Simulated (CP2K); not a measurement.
# Near-edge X-ray absorption of 1,1,1-trifluoroethane by TDDFT, part 2 of 3

Wanted: line positions and strengths at the C K and F K edges of 1,1,1-trifluoroethane.

CP2K 2026.2; core excitations of 1,1,1-trifluoroethane by linear-response TDDFT with core-valence separation.

So far. Step 2 (Relaxing the start structure): The optimisation converged. Bond lengths (Å): C1–C2 1.504, C2–F3 1.372, C2–F4 1.369, C2–F5 1.369, C–H 1.095. Step 4 (GW2X correction, C K edge): Against PBEh(45%) in aug-cc-pVDZ, the leading lines move by +6.75 eV (C1, to 291.88) and +7.10 eV (C2, to 297.11).

**5. F K edge, PBEh(45%), aug-cc-pVDZ**

Level of this step: core excitations by linear-response TDDFT with core-valence separation, all-electron GAPW, PBEh(45%) (CP2K).

One atom of each bonding pattern is excited: F3 (bonded to C), counted 3 times.

Input file run.inp:

```
&GLOBAL
  PROJECT mol
  RUN_TYPE ENERGY
  PRINT_LEVEL LOW
  PREFERRED_DIAG_LIBRARY SCALAPACK
&END GLOBAL
&FORCE_EVAL
  &DFT
    BASIS_SET_FILE_NAME EMSL_BASIS_SETS
    POTENTIAL_FILE_NAME POTENTIAL
    AUTO_BASIS RI_XAS MEDIUM
    CHARGE 0
    &MGRID
      CUTOFF 300
      REL_CUTOFF 50
      NGRIDS 5
    &END MGRID
    &QS
      METHOD GAPW
    &END QS
    &POISSON
      PERIODIC NONE
      PSOLVER WAVELET
    &END POISSON
    &SCF
      SCF_GUESS RESTART
      EPS_SCF 1.0E-07
      MAX_SCF 60
    &END SCF
    &XC
      &XC_FUNCTIONAL
        &HYB_GGA_XC_PBEH
          _BETA 0.45
        &END HYB_GGA_XC_PBEH
      &END XC_FUNCTIONAL
      &HF
        FRACTION 0.45
        &MEMORY
          MAX_MEMORY 3600
        &END MEMORY
      &END HF
    &END XC
    &XAS_TDP
      &DONOR_STATES
        DEFINE_EXCITED BY_INDEX
        ATOM_LIST 3
        STATE_TYPES 1s
        N_SEARCH 5
        LOCALIZE
      &END DONOR_STATES
      TAMM_DANCOFF T
      N_EXCITED 30
      GRID F 150 200
      &KERNEL
        RI_REGION 3
        &XC_FUNCTIONAL
          &HYB_GGA_XC_PBEH
            _BETA 0.45
          &END HYB_GGA_XC_PBEH
        &END XC_FUNCTIONAL
        &EXACT_EXCHANGE
          FRACTION 0.45
        &END EXACT_EXCHANGE
      &END KERNEL
    &END XAS_TDP
    &LOCALIZE
    &END LOCALIZE
  &END DFT
  &SUBSYS
    &CELL
      ABC 11 11 11
      PERIODIC NONE
    &END CELL
    &TOPOLOGY
      &CENTER_COORDINATES
      &END CENTER_COORDINATES
    &END TOPOLOGY
    &COORD
      C     0.796100   -0.146368    0.015090
      C    -0.683311    0.122534   -0.018758
      F    -1.344025   -0.656108   -0.934566
      F    -0.961271    1.424017   -0.338513
      F    -1.267166   -0.116385    1.195904
      H     0.969910   -1.192741    0.288252
      H     1.258936    0.508378    0.762000
      H     1.230826    0.056673   -0.969408
    &END COORD
    &KIND C
      BASIS_SET aug-cc-pVDZ
      POTENTIAL ALL
    &END KIND
    &KIND F
      BASIS_SET aug-cc-pVDZ
      POTENTIAL ALL
    &END KIND
    &KIND H
      BASIS_SET aug-cc-pVDZ
      POTENTIAL ALL
    &END KIND
  &END SUBSYS
&END FORCE_EVAL
```

Launch:

```sh
$ OMP_NUM_THREADS=2 cp2k.psmp -i run.inp -o run.out
```

Numbers of over 12 decimals in the logs are rounded to 6 here.

The log of the run:

```text
 [... SCF ...]
 Total energy:                                              -377.251813
 [...]
  # Start of calculations for donor state of type 1s for atom   3 of kind F
    The following localized MO(s) have been associated with the donor state(s)
    based on the overlap with the components of a minimal STO basis:
                                             Spin   MO index     overlap(sum)
                                                1          3          0.99779
    The next best overlap for spin 1 is 0.00000 for MO with index    1
    Mulliken population analysis retricted to the associated MO(s) yields:
                                                  Spin  MO index     charge
                                                     1         3      0.998
    Calculations done:
    First singlet XAS excitation energy (eV):                684.288241
  !===========================================================================!
  !     End of TDDFPT driven X-rays absorption spectroscopy calculations      !
  !===========================================================================!
 ENERGY| Total FORCE_EVAL ( QS ) energy [hartree]           -377.251813
```

The job ended after 11 s (2 threads of Arm Neoverse V2, shared host; peak memory 1.3 GiB).

142 basis functions. The leading line of an atom is its first one with 35 % of the strongest within 2.5 eV of its lowest line over the strength cut. The first lines with a strength over 0.0015, states within 0.01 eV together:

```csv
atom,energy (eV),states,"strength, one atom"
"F3 (bonded to C), 3 alike",684.29,1,0.0338
,685.14,1,0.0074
,686.02,1,0.0018
,686.06,1,0.0024
,686.35,1,0.0019
,686.48,1,0.0065
,686.98,1,0.0046
```

On this uncorrected scale the thresholds (GW2X ionisation energy less its shift, from the run below) lie at F3 686.7 eV; lines above them are discretised continuum.

Broadened with Gaussians of full width 0.5 eV, alike atoms added (oscillator strength per eV; rows of zeros left out):

```csv
E (eV),sum
683.75,0.008
684.00,0.076
684.25,0.187
684.50,0.116
684.75,0.026
685.00,0.034
685.25,0.036
685.50,0.011
685.75,0.010
686.00,0.028
686.25,0.045
686.50,0.049
686.75,0.035
687.00,0.043
687.25,0.034
687.50,0.010
687.75,0.005
688.00,0.008
688.25,0.012
688.50,0.016
688.75,0.013
689.00,0.018
689.25,0.031
689.50,0.026
689.75,0.019
690.00,0.028
690.25,0.042
690.50,0.023
690.75,0.012
691.00,0.018
691.25,0.010
691.50,0.005
691.75,0.009
692.00,0.007
692.25,0.005
692.50,0.009
692.75,0.021
693.00,0.019
693.25,0.012
693.50,0.011
693.75,0.007
694.00,0.003
694.25,0.003
694.50,0.006
```

**6. GW2X correction, F K edge**

Changed: GW2X switched on. The orbitals of the earlier run with this functional and basis are copied in, so most of the SCF is skipped.

run.inp, as its differences from that of step 5:

```diff
@@ -64,2 +64,4 @@
       &END KERNEL
+      &GW2X
+      &END GW2X
     &END XAS_TDP
```

The log of the run:

```text
 [... SCF ...]
 Total energy:                                              -377.251813
 [...]
  # Start of calculations for donor state of type 1s for atom   3 of kind F
    The following localized MO(s) have been associated with the donor state(s)
    based on the overlap with the components of a minimal STO basis:
                                             Spin   MO index     overlap(sum)
                                                1          3          0.99779
[...]
4                        0.000018
      Final GW2X shift for this donor MO (eV):   6.555436
    Calculations done:
    First singlet XAS excitation energy (eV):                690.843677
    Ionization potentials for XPS (GW2X):                    693.272458
  !===========================================================================!
  !     End of TDDFPT driven X-rays absorption spectroscopy calculations      !
  !===========================================================================!
 ENERGY| Total FORCE_EVAL ( QS ) energy [hartree]           -375.848970
```

It took 11 s on 2 threads; peak memory 1.3 GiB.

The closing ENERGY line (-375.849 Ha) differs from the SCF total energy (-377.252 Ha); it is printed after the GW2X step and isn't used here.

Against PBEh(45%) in aug-cc-pVDZ, the leading line moves by +6.55 eV, to 690.84 eV.

```csv
atom,GW2X shift (eV),core ionisation energy (eV),leading line (eV),term value (eV)
F3,6.56,693.27,690.84,2.43
```

**7. Another functional, C K edge**

Changed: functional from PBEh(45%) to PBEh(60%).

Input file run.inp:

```
&GLOBAL
  PROJECT mol
  RUN_TYPE ENERGY
  PRINT_LEVEL LOW
  PREFERRED_DIAG_LIBRARY SCALAPACK
&END GLOBAL
&FORCE_EVAL
  &DFT
    BASIS_SET_FILE_NAME EMSL_BASIS_SETS
    POTENTIAL_FILE_NAME POTENTIAL
    AUTO_BASIS RI_XAS MEDIUM
    CHARGE 0
    &MGRID
      CUTOFF 300
      REL_CUTOFF 50
      NGRIDS 5
    &END MGRID
    &QS
      METHOD GAPW
    &END QS
    &POISSON
      PERIODIC NONE
      PSOLVER WAVELET
    &END POISSON
    &SCF
      SCF_GUESS ATOMIC
      EPS_SCF 1.0E-07
      MAX_SCF 60
    &END SCF
    &XC
      &XC_FUNCTIONAL
        &HYB_GGA_XC_PBEH
          _BETA 0.60
        &END HYB_GGA_XC_PBEH
      &END XC_FUNCTIONAL
      &HF
        FRACTION 0.6
        &MEMORY
          MAX_MEMORY 3600
        &END MEMORY
      &END HF
    &END XC
    &XAS_TDP
      &DONOR_STATES
        DEFINE_EXCITED BY_INDEX
        ATOM_LIST 1 2
        STATE_TYPES 1s 1s
        N_SEARCH 5
        LOCALIZE
      &END DONOR_STATES
      TAMM_DANCOFF T
      N_EXCITED 30
      GRID C 150 200
      &KERNEL
        RI_REGION 3
        &XC_FUNCTIONAL
          &HYB_GGA_XC_PBEH
            _BETA 0.60
          &END HYB_GGA_XC_PBEH
        &END XC_FUNCTIONAL
        &EXACT_EXCHANGE
          FRACTION 0.6
        &END EXACT_EXCHANGE
      &END KERNEL
    &END XAS_TDP
    &LOCALIZE
    &END LOCALIZE
  &END DFT
  &SUBSYS
    &CELL
      ABC 11 11 11
      PERIODIC NONE
    &END CELL
    &TOPOLOGY
      &CENTER_COORDINATES
      &END CENTER_COORDINATES
    &END TOPOLOGY
    &COORD
      C     0.796100   -0.146368    0.015090
      C    -0.683311    0.122534   -0.018758
      F    -1.344025   -0.656108   -0.934566
      F    -0.961271    1.424017   -0.338513
      F    -1.267166   -0.116385    1.195904
      H     0.969910   -1.192741    0.288252
      H     1.258936    0.508378    0.762000
      H     1.230826    0.056673   -0.969408
    &END COORD
    &KIND C
      BASIS_SET aug-cc-pVDZ
      POTENTIAL ALL
    &END KIND
    &KIND F
      BASIS_SET aug-cc-pVDZ
      POTENTIAL ALL
    &END KIND
    &KIND H
      BASIS_SET aug-cc-pVDZ
      POTENTIAL ALL
    &END KIND
  &END SUBSYS
&END FORCE_EVAL
```

The log of the run:

```text
 [... SCF ...]
 Total energy:                                              -377.263442
 [...]
  # Start of calculations for donor state of type 1s for atom   1 of kind C
    The following localized MO(s) have been associated with the donor state(s)
    based on the overlap with the components of a minimal STO basis:
                                             Spin   MO index     overlap(sum)
                                                1          5          0.99315
[...]
Mulliken population analysis retricted to the associated MO(s) yields:
                                                  Spin  MO index     charge
                                                     1         4      0.996
    Calculations done:
    First singlet XAS excitation energy (eV):                293.627900
  !===========================================================================!
  !     End of TDDFPT driven X-rays absorption spectroscopy calculations      !
  !===========================================================================!
 ENERGY| Total FORCE_EVAL ( QS ) energy [hartree]           -377.263442
```

The job ended after 32 s (2 threads; peak memory 1.3 GiB; 57 s of CPU time).

Against PBEh(45%) in aug-cc-pVDZ, the leading lines move by +4.47 eV (C1, to 289.60) and +3.62 eV (C2, to 293.63); the strength of C1's goes from 0.0517 to 0.0751. The next line of C1 over the strength cut lies 0.97 eV higher, against 0.75.

**8. Another functional, F K edge**

Changed: functional from PBEh(45%) to BHandHLYP.

run.inp, as its differences from that of step 5:

```diff
@@ -25,3 +25,3 @@
     &SCF
-      SCF_GUESS RESTART
+      SCF_GUESS ATOMIC
       EPS_SCF 1.0E-07
@@ -31,8 +31,7 @@
       &XC_FUNCTIONAL
-        &HYB_GGA_XC_PBEH
-          _BETA 0.45
-        &END HYB_GGA_XC_PBEH
+        &HYB_GGA_XC_BHANDHLYP
+        &END HYB_GGA_XC_BHANDHLYP
       &END XC_FUNCTIONAL
       &HF
-        FRACTION 0.45
+        FRACTION 0.5
         &MEMORY
@@ -56,8 +55,7 @@
         &XC_FUNCTIONAL
-          &HYB_GGA_XC_PBEH
-            _BETA 0.45
-          &END HYB_GGA_XC_PBEH
+          &HYB_GGA_XC_BHANDHLYP
+          &END HYB_GGA_XC_BHANDHLYP
         &END XC_FUNCTIONAL
         &EXACT_EXCHANGE
-          FRACTION 0.45
+          FRACTION 0.5
         &END EXACT_EXCHANGE
```

The log of the run:

```text
 [... SCF ...]
 Total energy:                                              -377.453804
 [...]
  # Start of calculations for donor state of type 1s for atom   3 of kind F
    The following localized MO(s) have been associated with the donor state(s)
    based on the overlap with the components of a minimal STO basis:
                                             Spin   MO index     overlap(sum)
                                                1          2          0.99783
    The next best overlap for spin 1 is 0.00000 for MO with index    1
    Mulliken population analysis retricted to the associated MO(s) yields:
                                                  Spin  MO index     charge
                                                     1         2      0.998
    Calculations done:
    First singlet XAS excitation energy (eV):                687.203781
  !===========================================================================!
  !     End of TDDFPT driven X-rays absorption spectroscopy calculations      !
  !===========================================================================!
 ENERGY| Total FORCE_EVAL ( QS ) energy [hartree]           -377.453804
```

Elapsed: 27 s, on 2 threads; peak memory 1.3 GiB; 48 s of CPU time.

Against PBEh(45%) in aug-cc-pVDZ, the leading line moves by +2.91 eV, to 687.20 eV; the strength of F3's goes from 0.0338 to 0.0362. The next line of F3 over the strength cut lies 1.02 eV higher, against 0.85.

**9. GW2X on another functional, C K edge**

Changed: functional from PBEh(45%) to PBEh(60%) and GW2X switched on. The orbitals of the earlier run with this functional and basis are copied in, so most of the SCF is skipped.

Input file run.inp:

```
&GLOBAL
  PROJECT mol
  RUN_TYPE ENERGY
  PRINT_LEVEL LOW
  PREFERRED_DIAG_LIBRARY SCALAPACK
&END GLOBAL
&FORCE_EVAL
  &DFT
    BASIS_SET_FILE_NAME EMSL_BASIS_SETS
    POTENTIAL_FILE_NAME POTENTIAL
    AUTO_BASIS RI_XAS MEDIUM
    CHARGE 0
    &MGRID
      CUTOFF 300
      REL_CUTOFF 50
      NGRIDS 5
    &END MGRID
    &QS
      METHOD GAPW
    &END QS
    &POISSON
      PERIODIC NONE
      PSOLVER WAVELET
    &END POISSON
    &SCF
      SCF_GUESS RESTART
      EPS_SCF 1.0E-07
      MAX_SCF 60
    &END SCF
    &XC
      &XC_FUNCTIONAL
        &HYB_GGA_XC_PBEH
          _BETA 0.60
        &END HYB_GGA_XC_PBEH
      &END XC_FUNCTIONAL
      &HF
        FRACTION 0.6
        &MEMORY
          MAX_MEMORY 3600
        &END MEMORY
      &END HF
    &END XC
    &XAS_TDP
      &DONOR_STATES
        DEFINE_EXCITED BY_INDEX
        ATOM_LIST 1 2
        STATE_TYPES 1s 1s
        N_SEARCH 5
        LOCALIZE
      &END DONOR_STATES
      TAMM_DANCOFF T
      N_EXCITED 30
      GRID C 150 200
      &KERNEL
        RI_REGION 3
        &XC_FUNCTIONAL
          &HYB_GGA_XC_PBEH
            _BETA 0.60
          &END HYB_GGA_XC_PBEH
        &END XC_FUNCTIONAL
        &EXACT_EXCHANGE
          FRACTION 0.6
        &END EXACT_EXCHANGE
      &END KERNEL
      &GW2X
      &END GW2X
    &END XAS_TDP
    &LOCALIZE
    &END LOCALIZE
  &END DFT
  &SUBSYS
    &CELL
      ABC 11 11 11
      PERIODIC NONE
    &END CELL
    &TOPOLOGY
      &CENTER_COORDINATES
      &END CENTER_COORDINATES
    &END TOPOLOGY
    &COORD
      C     0.796100   -0.146368    0.015090
      C    -0.683311    0.122534   -0.018758
      F    -1.344025   -0.656108   -0.934566
      F    -0.961271    1.424017   -0.338513
      F    -1.267166   -0.116385    1.195904
      H     0.969910   -1.192741    0.288252
      H     1.258936    0.508378    0.762000
      H     1.230826    0.056673   -0.969408
    &END COORD
    &KIND C
      BASIS_SET aug-cc-pVDZ
      POTENTIAL ALL
    &END KIND
    &KIND F
      BASIS_SET aug-cc-pVDZ
      POTENTIAL ALL
    &END KIND
    &KIND H
      BASIS_SET aug-cc-pVDZ
      POTENTIAL ALL
    &END KIND
  &END SUBSYS
&END FORCE_EVAL
```

The log of the run:

```text
 [... SCF ...]
 Total energy:                                              -377.263442
 [...]
  # Start of calculations for donor state of type 1s for atom   1 of kind C
    The following localized MO(s) have been associated with the donor state(s)
    based on the overlap with the components of a minimal STO basis:
                                             Spin   MO index     overlap(sum)
                                                1          5          0.99315
[...]
3                        0.002855
      Final GW2X shift for this donor MO (eV):   1.745406
    Calculations done:
    First singlet XAS excitation energy (eV):                295.373305
    Ionization potentials for XPS (GW2X):                    300.586052
  !===========================================================================!
  !     End of TDDFPT driven X-rays absorption spectroscopy calculations      !
  !===========================================================================!
 ENERGY| Total FORCE_EVAL ( QS ) energy [hartree]           -375.855620
```

Run time: 16 s. Hardware: 2 threads; peak memory 1.3 GiB.

The closing ENERGY line (-375.856 Ha) differs from the SCF total energy (-377.263 Ha); it is printed after the GW2X step and isn't used here.

Against PBEh(45%) in aug-cc-pVDZ, the leading lines move by +5.82 eV (C1, to 290.95) and +5.36 eV (C2, to 295.37). The next line of C1 over the strength cut lies 0.97 eV higher, against 0.75.

```csv
atom,GW2X shift (eV),core ionisation energy (eV),leading line (eV),term value (eV)
C1,1.35,293.72,290.95,2.77
C2,1.75,300.59,295.37,5.22
```

(Continued in part 3 of 3.)

[Banner, clock and machine lines of the logs are left out without a mark of their own.]

[Logs are printed without paths, hosts, clocks, repeated set-up lines and the standing remarks that a program may print on its own settings, such as how far it seeks lower states.]

[Hosts, paths, dates, database ids (printed as entryN), source tags and the programs' standing remarks are cut or masked in the printed files.]
